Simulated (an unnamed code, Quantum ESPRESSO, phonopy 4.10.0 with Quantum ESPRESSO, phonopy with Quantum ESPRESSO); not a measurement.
# SrW (Pm-3m): what a setting does to phonons from forces

Which setting is enough for the force constants of SrW (Pm-3m)?

Main program and level: Quantum ESPRESSO 7.5; DFT LDA, scalar-relativistic, plane waves, PseudoDojo norm-conserving pseudopotentials (first level).

The structure was built from a prototype and need not be the compound's stable phase.

## 1. Starting point

It takes space group Pm-3m (No. 221, cubic). The conventional cell has a = 4.067 Å, b = 4.067 Å, c = 4.067 Å, α = 90.00°, β = 90.00°, γ = 90.00°. Nearest to Sr lie 8 W at 3.52 Å. W has 8 Sr at 3.52 Å nearest. Farther neighbours are not listed.

## 2. A probe with smearing

A cheap run with smearing and empty bands tells whether the crystal has a gap, which sets the smearing width and the k meshes later on.

This step: DFT LDA, scalar-relativistic, plane waves, PAW; PAW set soft_1 (unnamed code).

File input.yaml:

```yaml
crystal:
  lattice:
    - [4.06679506, 0.0, 0.0]
    - [0.0, 4.06679506, 0.0]
    - [0.0, 0.0, 4.06679506]
  atoms:
    - { symbol: Sr, position: [0.0, 0.0, 0.0] }
    - { symbol: W, position: [0.5, 0.5, 0.5] }
kpoints:
  mp_grid: { grid: [4, 4, 4] }
hamiltonian:
  xc: lda
  pseudopotentials: { kind: paw, paw: { folder: soft_1 }, xc_functional: pbe }
scf:
  occupations: { method: gaussian, width: 0.1 }
output:
  forces: true
  stress: true
  eigenvalues: true
```

On the command line:

```bash
$ dft run input.yaml --threads 2 --pin off --max-ram 5120MiB --backend cpu --events-out ev --progress --plain --runs-dir out
```

Numbers of over 12 decimals in the logs are rounded to 6 here.

What it wrote:

```text
Engine: dft, aarch64-unknown-linux-gnu
Pseudopotentials: kind: paw
Pseudopotential: Sr, paw, valence charge 10, recommended cutoff 420 eV (normal), soft_1/Sr.paw
Pseudopotential: W, paw, valence charge 14, recommended cutoff 420 eV (normal), soft_1/W.paw
Functional definition: SPW92
  exchange = slater_x
  correlation = pw_c
Crystal: 2 atoms, lattice volume = 67.260 Å³
Basis set: ecut = 420 eV, 1357 PW (Γ)
Bands: 16, of which v1, the nominal top of the filled ones, is band 12 counted from 1 (11 counted from 0)
Symmetry: 48 space group operations
Space group: Pm-3m (ITA 221), of the structure as read, at distance tolerance 4.1e-5 Å
k-points: 10 of 64
Non-local potential: Sr, projectors of the file, l = 0: 3, l = 1: 2, l = 2: 2
Non-local potential: W, projectors of the file, l = 0: 3, l = 1: 2, l = 2: 2, l = 3: 1
PAW form: soft (Blöchl's): semilocal exchange-correlation on the pseudo side does not see the compensation charge
[...]
E_ewald      = -1884.373940
  E_core_change = 0.577384  (= ΣΔE_core)
  E_smearing   = -0.035367  (= −TS)
  E_closure    = -0.000000  (closes the sum)
  Σ components = -13569.831762   (vs F -13569.831762, Δ=0.00e0)
--- Forces (eV/Å), atoms counted from 1 ---
  atom   1  Sr    -0.00000000    -0.00000000    -0.00000000
  atom   2  W      0.00000000    -0.00000000     0.00000000
  max |Σ_I F_I| component: 8.49e-29 eV/Å
--- Stress (GPa, compression-positive) ---
      -12.345674       0.000000       0.000000
        0.000000     -12.345674       0.000000
        0.000000       0.000000     -12.345674
  P = ⅓ Tr σ = -12.3457 GPa (-123.457 kbar)
--- Band table (eV; the first three rows and the last of 10) ---
  k-point 0: bands = [... 8 lower, 3.4414, 6.8781, 6.8781, 8.6135, 8.6135, 8.6135, 12.1374, 12.1374]
  k-point 1: bands = [... 8 lower, 4.1886, 7.1487, 7.1753, 8.4634, 8.4634, 8.7272, 10.8200, 11.4314]
  k-point 2: bands = [... 8 lower, 5.5155, 6.9070, 7.5011, 8.3295, 8.3295, 8.8509, 9.3940, 10.6980]
  k-point 9: bands = [... 8 lower, 7.6132, 7.6132, 7.6132, 8.7290, 8.7290, 8.7290, 9.4489, 9.4910]
[key lines of the parts left out:]
SCF converged after 8 iterations
Free energy (F): -13569.831762 eV
Fermi energy:    8.090441 eV
```

It took 1 s on 2 threads of Arm Neoverse V2, shared host; peak memory 0.28 GiB; 1.4 s of CPU time.

Worked out from the results:

```yaml
pressure: -12.35 GPa
volume_per_atom: 33.63 Å³
gap_on_the_k_mesh: 0 eV
```

No gap opens on this mesh, so smearing is kept; the start stands at -12 GPa.

## 3. Relaxing the cell, Quantum ESPRESSO LDA

A level has its own equilibrium cell, which is sought here. Plane waves with PseudoDojo NC potentials: the basis doesn't move with the atoms and converges with the cutoff.

This step: DFT LDA, scalar-relativistic, plane waves, PseudoDojo norm-conserving pseudopotentials (Quantum ESPRESSO 7.5).

File relax.py:

```python
import os
import numpy as np
from ase.io import read, write
from ase.calculators.espresso import Espresso, EspressoProfile
from ase.constraints import FixSymmetry
from ase.optimize import BFGS
from ase.filters import FrechetCellFilter

def calculator(label):
    return Espresso(profile=EspressoProfile(command='mpirun -n 2 pw.x -nk 2', pseudo_dir=os.path.abspath('pseudo')), directory=label,
                    pseudopotentials={'Sr': 'Sr.upf', 'W': 'W.upf'}, kpts=(10, 10, 10),
                    input_data=dict(ecutwfc=73.0, ecutrho=292.0, occupations='smearing', smearing='fd', degauss=0.00735, conv_thr=1e-10,
                                    mixing_beta=0.7, electron_maxstep=200, tprnfor=True, tstress=True))

atoms = read('POSCAR')
atoms.set_constraint(FixSymmetry(atoms, symprec=1e-3))
atoms.calc = calculator('relax')
opt = BFGS(FrechetCellFilter(atoms), trajectory='relax.traj')
if not opt.run(fmax=0.002, steps=80):
    raise RuntimeError('relaxation not converged')
print('cell', atoms.cell.cellpar().round(4), 'volume per atom', round(atoms.get_volume() / len(atoms), 4))
```

File POSCAR:

```
Sr W 
 1.0000000000000000
     4.0667950599999996    0.0000000000000000    0.0000000000000000
     0.0000000000000000    4.0667950599999996    0.0000000000000000
     0.0000000000000000    0.0000000000000000    4.0667950599999996
 Sr  W  
   1   1
Direct
  0.0000000000000000  0.0000000000000000  0.0000000000000000
  0.5000000000000000  0.5000000000000000  0.5000000000000000
```

On the command line:

```bash
$ python relax.py
```

What it wrote:

```text
[clock times left out]
Step          Energy          fmax
BFGS:    0    -2993.335898        2.459528
BFGS:    1    -2993.583798        2.241337
BFGS:    2    -2994.408974        0.306170
BFGS:    3    -2994.418150        0.114212
BFGS:    4    -2994.419629        0.002935
BFGS:    5    -2994.419629        0.000042
cell [ 3.5739  3.5739  3.5739 90.     90.     90.    ] volume per atom 22.8242
```

Relaxation path:

```csv
step,energy less that of the first step (eV),volume (Å³)
1,0.0000,67.26
2,-0.2479,63.81
3,-1.0731,47.27
4,-1.0823,45.08
5,-1.0837,45.66
6,-1.0837,45.65
```

```csv
cell as run,before,after,change
a (Å),4.067,3.574,-12.1 %
b (Å),4.067,3.574,-12.1 %
c (Å),4.067,3.574,-12.1 %
volume (Å³/atom),33.63,22.82,-32.1 %
```

Final coordinates:

```
Sr W
1.0
     3.57390    0.00000    0.00000
     0.00000    3.57390    0.00000
     0.00000    0.00000    3.57390
Sr W
1 1
Direct
  0.00000 0.00000 0.00000
  0.50000 0.50000 0.50000
```

Worked out from the results:

```yaml
volume_per_atom: 22.82 Å³
```

The cutoff is raised for this step, since the stress converges more slowly than the forces and a low one would shrink the cell.

## 4. Displaced cells, k mesh 13×13×13

At the zone centre all cells move alike, so single atoms of the unit cell are moved, by 0.02 Å along the few directions that symmetry leaves unlike.

File forces.py:

```python
import os
import numpy as np
from ase.io import read, write
from ase.calculators.espresso import Espresso, EspressoProfile
from glob import glob

def calculator(label):
    return Espresso(profile=EspressoProfile(command='mpirun -n 2 pw.x -nk 2', pseudo_dir=os.path.abspath('pseudo')), directory=label,
                    pseudopotentials={'Sr': 'Sr.upf', 'W': 'W.upf'}, kpts=(13, 13, 13),
                    input_data=dict(ecutwfc=58.0, ecutrho=232.0, occupations='smearing', smearing='fd', degauss=0.00735, conv_thr=1e-10,
                                    mixing_beta=0.7, electron_maxstep=200, tprnfor=True, tstress=False))

forces = []
for name in sorted(glob('POSCAR-*')):
    atoms = read(name, format='vasp')
    atoms.calc = calculator(name.replace('POSCAR', 'disp'))
    forces.append(atoms.get_forces())
    print(name, 'energy', round(atoms.get_potential_energy(), 6), 'eV  largest force', round(float(abs(forces[-1]).max()), 5), 'eV/A', flush=True)
np.save('forces.npy', np.array(forces))
```

File POSCAR:

```
Sr W 
 1.0000000000000000
     3.5738968999999989    0.0000000000000000    0.0000000000000000
     0.0000000000000000    3.5738968999999989    0.0000000000000000
     0.0000000000000000    0.0000000000000000    3.5738968999999989
 Sr  W  
   1   1
Direct
  0.0000000000000000  0.0000000000000000  0.0000000000000000
  0.4999999999999999  0.4999999999999999  0.4999999999999999
```

File displace.py:

```python
import phonopy
from phonopy.interface.calculator import read_crystal_structure, write_supercells_with_displacements

cell, info = read_crystal_structure('POSCAR', interface_mode='vasp')
ph = phonopy.Phonopy(cell, supercell_matrix=[1, 1, 1], primitive_matrix='P')
ph.generate_displacements(distance=0.02)
write_supercells_with_displacements('vasp', ph.supercell, ph.supercells_with_displacements)
ph.save('phonopy_disp.yaml')
print(len(ph.supercells_with_displacements), 'displaced supercells of', len(ph.supercell), 'atoms')
```

On the command line:

```bash
$ python displace.py
$ python forces.py
```

What it wrote:

```text
POSCAR-001 energy -2994.405786 eV  largest force 0.12079 eV/A
POSCAR-002 energy -2994.405786 eV  largest force 0.12079 eV/A
```

Hardware: 2 MPI ranks.

The largest force component is 0.12 eV/Å.

## 5. Force constants by phonopy, k mesh 13×13×13

Forces over shifts give the constants, symmetry fills in the rest, and the drift of the forces is removed so that the acoustic modes vanish at Γ.

File phonons.py:

```python
import numpy as np
import phonopy

ph = phonopy.load('phonopy_disp.yaml', produce_fc=False, is_nac=False)
f = np.load('forces.npy')
ph.forces = f - f.mean(axis=1, keepdims=True)
ph.produce_force_constants()
ph.symmetrize_force_constants()
ph.run_qpoints([[0, 0, 0]])
print('THz', np.round(ph.qpoints.frequencies[0], 3))
ph.set_irreps([0, 0, 0], degeneracy_tolerance=0.05)
ph.show_irreps()
```

On the command line:

```bash
$ python phonons.py
```

What it wrote:

```text
THz [-0.     0.     0.     4.987  4.987  4.987]

-------------------------------
  Irreducible representations
-------------------------------
q-point: [0. 0. 0.]
Point group: m-3m
Point group at q-point: m-3m

Original rotation matrices:

     1         2         3         4         5         6
 --------  --------  --------  --------  --------  --------
  1  0  0  -1  0  0   0 -1  0   0  1  0  -1  0  0   1  0  0
  0  1  0   0 -1  0   1  0  0  -1  0  0   0 -1  0   0  1  0
  0  0  1   0  0 -1   0  0  1   0  0 -1   0  0  1   0  0 -1

     7         8         9        10        11        12
 --------  --------  --------  --------  --------  --------
  0  1  0   0 -1  0   1  0  0  -1  0  0   0 -1  0   0  1  0
 -1  0  0   1  0  0   0 -1  0   0  1  0  -1  0  0   1  0  0
  0  0  1   0  0 -1   0  0 -1   0  0  1   0  0 -1   0  0  1

    13        14        15        16        17        18
 --------  --------  --------  --------  --------  --------
 -1  0  0   1  0  0   0  1  0   0 -1  0   0  0  1   0  0 -1
  0  1  0   0 -1  0   1  0  0  -1  0  0   1  0  0  -1  0  0
  0  0 -1   0  0  1   0  0 -1   0  0  1   0  1  0   0 -1  0

    19        20        21        22        23        24
 --------  --------  --------  --------  --------  --------
  0  0  1   0  0 -1   0  0  1   0  0 -1   0  0  1   0  0 -1
  0 -1  0   0  1  0  -1  0  0   1  0  0   0  1  0   0 -1  0
  1  0  0  -1  0  0   0 -1  0   0  1  0  -1  0  0   1  0  0

    25        26        27        28        29        30
 --------  --------  --------  --------  --------  --------
  0  0 -1   0  0  1   0  0 -1   0  0  1   0  0 -1   0  0  1
  1  0  0  -1  0  0   0 -1  0   0  1  0  -1  0  0   1  0  0
  0 -1  0   0  1  0  -1  0  0   1  0  0   0  1  0   0 -1  0

    31        32        33        34        35        36
 --------  --------  --------  --------  --------  --------
  0  0 -1   0  0  1   0  1  0   0 -1  0   1  0  0  -1  0  0
[...]
37        38        39        40        41        42
 --------  --------  --------  --------  --------  --------
[...]
43        44        45        46        47        48
 --------  --------  --------  --------  --------  --------
[...]
Transformation matrix:

 1.000  0.000  0.000
 0.000  1.000  0.000
 0.000  0.000  1.000

Rotation matrices after transformation matrix:

     E         i        C4        S4       C4^2       sgh
 --------  --------  --------  --------  --------  --------
[...]
C4        S4       C4^2       sgh       C2        sgd
 --------  --------  --------  --------  --------  --------
[...]
C4^2       sgh       C2        sgd       C3        S6
 --------  --------  --------  --------  --------  --------
[...]
C2        sgd       C3        S6        C4        S4
 --------  --------  --------  --------  --------  --------
[...]
C3        S6        C2        sgd       C3        S6
 --------  --------  --------  --------  --------  --------
[...]
C4        S4        C3        S6        C4        S4
 --------  --------  --------  --------  --------  --------
[...]
0  1  0   0 -1  0   0  0  1   0  0 -1   0  0  1   0  0 -1
  1  0  0  -1  0  0   1  0  0  -1  0  0   0 -1  0   0  1  0

    C3        S6        C2        sgd       C3        S6
 --------  --------  --------  --------  --------  --------
  0 -1  0   0  1  0  -1  0  0   1  0  0   0 -1  0   0  1  0
  0  0  1   0  0 -1   0  0  1   0  0 -1   0  0 -1   0  0  1
 -1  0  0   1  0  0   0  1  0   0 -1  0   1  0  0  -1  0  0

    C2        sgd       C3        S6        C4        S4
 --------  --------  --------  --------  --------  --------
 -1  0  0   1  0  0   0  1  0   0 -1  0   1  0  0  -1  0  0
  0  0 -1   0  0  1   0  0 -1   0  0  1   0  0 -1   0  0  1
  0 -1  0   0  1  0  -1  0  0   1  0  0   0  1  0   0 -1  0

Character table:

  1 (  -0.000): T1u
    ( 3,   0.0) ( 3, 180.0) ( 1,   0.0) ( 1, 180.0) ( 1, 180.0) ( 1,   0.0)
    ( 1,   0.0) ( 1, 180.0) ( 1, 180.0) ( 1,   0.0) ( 1, 180.0) ( 1,   0.0)
    ( 1, 180.0) ( 1,   0.0) ( 1, 180.0) ( 1,   0.0) ( 0,   0.0) ( 0,   0.0)
    ( 1, 180.0) ( 1,   0.0) ( 0,   0.0) ( 0,   0.0) ( 1,   0.0) ( 1, 180.0)
    ( 0,   0.0) ( 0,   0.0) ( 1, 180.0) ( 1,   0.0) ( 0,   0.0) ( 0,   0.0)
    ( 1,   0.0) ( 1, 180.0) ( 0,   0.0) ( 0,   0.0) ( 1,   0.0) ( 1, 180.0)
    ( 0,   0.0) ( 0,   0.0) ( 1, 180.0) ( 1,   0.0) ( 0,   0.0) ( 0,   0.0)
    ( 1, 180.0) ( 1,   0.0) ( 0,   0.0) ( 0,   0.0) ( 1,   0.0) ( 1, 180.0)

  4 (   4.987): T1u
    ( 3,   0.0) ( 3, 180.0) ( 1,   0.0) ( 1, 180.0) ( 1, 180.0) ( 1,   0.0)
    ( 1,   0.0) ( 1, 180.0) ( 1, 180.0) ( 1,   0.0) ( 1, 180.0) ( 1,   0.0)
    ( 1, 180.0) ( 1,   0.0) ( 1, 180.0) ( 1,   0.0) ( 0,   0.0) ( 0,   0.0)
    ( 1, 180.0) ( 1,   0.0) ( 0,   0.0) ( 0,   0.0) ( 1,   0.0) ( 1, 180.0)
    ( 0,   0.0) ( 0,   0.0) ( 1, 180.0) ( 1,   0.0) ( 0,   0.0) ( 0,   0.0)
    ( 1,   0.0) ( 1, 180.0) ( 0,   0.0) ( 0,   0.0) ( 1,   0.0) ( 1, 180.0)
    ( 0,   0.0) ( 0,   0.0) ( 1, 180.0) ( 1,   0.0) ( 0,   0.0) ( 0,   0.0)
    ( 1, 180.0) ( 1,   0.0) ( 0,   0.0) ( 0,   0.0) ( 1,   0.0) ( 1, 180.0)
```

Worked out from the results:

- highest optical zone-centre mode (no LO-TO term): 166.4 cm⁻¹
- lowest optical zone-centre mode: 166.4 cm⁻¹

No LO-TO term; unit eigenvectors of the mass-weighted matrix. The modes at Γ (shares of kinetic energy by element, %):

```csv
mode,frequency (cm⁻¹),symmetry,Sr %,W %
1,0.0,T1u,32,68
2,0.0,T1u,32,68
3,0.0,T1u,32,68
4,166.4,T1u,68,32
5,166.4,T1u,68,32
6,166.4,T1u,68,32
```

Displacements in mode 4 (166.4 cm⁻¹), the largest set to 1:
```
Sr1  0.00  0.00  1.00
W2   0.00  0.00 -0.48
```

The lowest optical mode at Γ lies at 166 cm⁻¹.

## 6. Forces on displaced atoms, k mesh 4×4×4

Forces are sums over the zone, so the k mesh is scanned at a fixed cell.

Changes to forces.py since step 4:

```diff
@@ -8,3 +8,3 @@
     return Espresso(profile=EspressoProfile(command='mpirun -n 2 pw.x -nk 2', pseudo_dir=os.path.abspath('pseudo')), directory=label,
-                    pseudopotentials={'Sr': 'Sr.upf', 'W': 'W.upf'}, kpts=(13, 13, 13),
+                    pseudopotentials={'Sr': 'Sr.upf', 'W': 'W.upf'}, kpts=(4, 4, 4),
                     input_data=dict(ecutwfc=58.0, ecutrho=232.0, occupations='smearing', smearing='fd', degauss=0.00735, conv_thr=1e-10,
```

POSCAR is that of step 4.

displace.py is that of step 4.

On the command line:

```bash
$ python displace.py
$ python forces.py
```

What it wrote:

```text
POSCAR-001 energy -2994.53279 eV  largest force 0.11745 eV/A
POSCAR-002 energy -2994.53279 eV  largest force 0.11745 eV/A
```

The largest force component is 0.12 eV/Å.

## 7. From forces to phonons, k mesh 4×4×4

phonons.py is that of step 5.

On the command line:

```bash
$ python phonons.py
```

What it wrote:

```text
THz [0.    0.    0.    4.918 4.918 4.918]

-------------------------------
  Irreducible representations
-------------------------------
q-point: [0. 0. 0.]
Point group: m-3m
Point group at q-point: m-3m

Original rotation matrices:

     1         2         3         4         5         6
 --------  --------  --------  --------  --------  --------
  1  0  0  -1  0  0   0 -1  0   0  1  0  -1  0  0   1  0  0
  0  1  0   0 -1  0   1  0  0  -1  0  0   0 -1  0   0  1  0
  0  0  1   0  0 -1   0  0  1   0  0 -1   0  0  1   0  0 -1

     7         8         9        10        11        12
 --------  --------  --------  --------  --------  --------
[...]
13        14        15        16        17        18
 --------  --------  --------  --------  --------  --------
[...]
37        38        39        40        41        42
[...]
43        44        45        46        47        48
[...]
Transformation matrix:

 1.000  0.000  0.000
 0.000  1.000  0.000
 0.000  0.000  1.000

Rotation matrices after transformation matrix:

[...]
C4        S4       C4^2       sgh       C2        sgd
[...]
C4^2       sgh       C2        sgd       C3        S6
[...]
C2        sgd       C3        S6        C4        S4
[...]
C3        S6        C2        sgd       C3        S6
[...]
C4        S4        C3        S6        C4        S4
[...]
C3        S6        C2        sgd       C3        S6
 --------  --------  --------  --------  --------  --------
[...]
C2        sgd       C3        S6        C4        S4
 --------  --------  --------  --------  --------  --------
[...]
0  0 -1   0  0  1   0  0 -1   0  0  1   0  0 -1   0  0  1
  0 -1  0   0  1  0  -1  0  0   1  0  0   0  1  0   0 -1  0

Character table:

  1 (  -0.000): T1u
    ( 3,   0.0) ( 3, 180.0) ( 1,   0.0) ( 1, 180.0) ( 1, 180.0) ( 1,   0.0)
    ( 1,   0.0) ( 1, 180.0) ( 1, 180.0) ( 1,   0.0) ( 1, 180.0) ( 1,   0.0)
    ( 1, 180.0) ( 1,   0.0) ( 1, 180.0) ( 1,   0.0) ( 0,   0.0) ( 0,   0.0)
[...]
4 (   4.918): T1u
[...]
( 0,   0.0) ( 0,   0.0) ( 1, 180.0) ( 1,   0.0) ( 0,   0.0) ( 0,   0.0)
    ( 1, 180.0) ( 1,   0.0) ( 0,   0.0) ( 0,   0.0) ( 1,   0.0) ( 1, 180.0)
```

The highest optical mode goes from 166.4 cm⁻¹ in the first run to 164.1 cm⁻¹ in the same cell.

## 8. The two compared: Quantum ESPRESSO LDA PseudoDojo 58 (own cell), k 13x13x13 and Quantum ESPRESSO LDA PseudoDojo 58, k 4x4x4

Modes are matched by rank at each shared wavevector, so modes of unlike symmetry can be paired where their order differs.

Numbers from this step:

```yaml
root_mean_square_difference: 2.31 cm⁻¹
largest_difference: 2.31 cm⁻¹
```

Mode numbers are those of the first run; the acoustic modes at Γ are left out. Frequencies side by side, by row:

```csv
q (reciprocal lattice),mode,"Quantum ESPRESSO LDA PseudoDojo 58 (own cell), k 13x13x13 (cm⁻¹)","Quantum ESPRESSO LDA PseudoDojo 58, k 4x4x4 (cm⁻¹)"
0 0 0,4,166.4,164.1
0 0 0,5,166.4,164.1
0 0 0,6,166.4,164.1
```

The largest difference on the solved modes is 2.3 cm⁻¹, 1.4 % of the first level's highest frequency.

## 9. Forces on displaced atoms, k mesh 6×6×6

Changes to forces.py since step 6:

```diff
@@ -8,3 +8,3 @@
     return Espresso(profile=EspressoProfile(command='mpirun -n 2 pw.x -nk 2', pseudo_dir=os.path.abspath('pseudo')), directory=label,
-                    pseudopotentials={'Sr': 'Sr.upf', 'W': 'W.upf'}, kpts=(4, 4, 4),
+                    pseudopotentials={'Sr': 'Sr.upf', 'W': 'W.upf'}, kpts=(6, 6, 6),
                     input_data=dict(ecutwfc=58.0, ecutrho=232.0, occupations='smearing', smearing='fd', degauss=0.00735, conv_thr=1e-10,
```

POSCAR is that of step 6.

displace.py is that of step 6.

On the command line:

```bash
$ python displace.py
$ python forces.py
```

What it wrote:

```text
POSCAR-001 energy -2994.364835 eV  largest force 0.12142 eV/A
POSCAR-002 energy -2994.364835 eV  largest force 0.12142 eV/A
```

The largest force component is 0.12 eV/Å.

[end of part 1 of 2]

[Host names and launcher messages were left out of these logs when they were recorded.]

[Logs are printed without paths, hosts, clocks, repeated set-up lines and the standing remarks that a program may print on its own settings, such as how far it seeks lower states.]

[Hosts, paths, dates, database ids (printed as entryN), source tags and the programs' standing remarks are cut or masked in the printed files.]
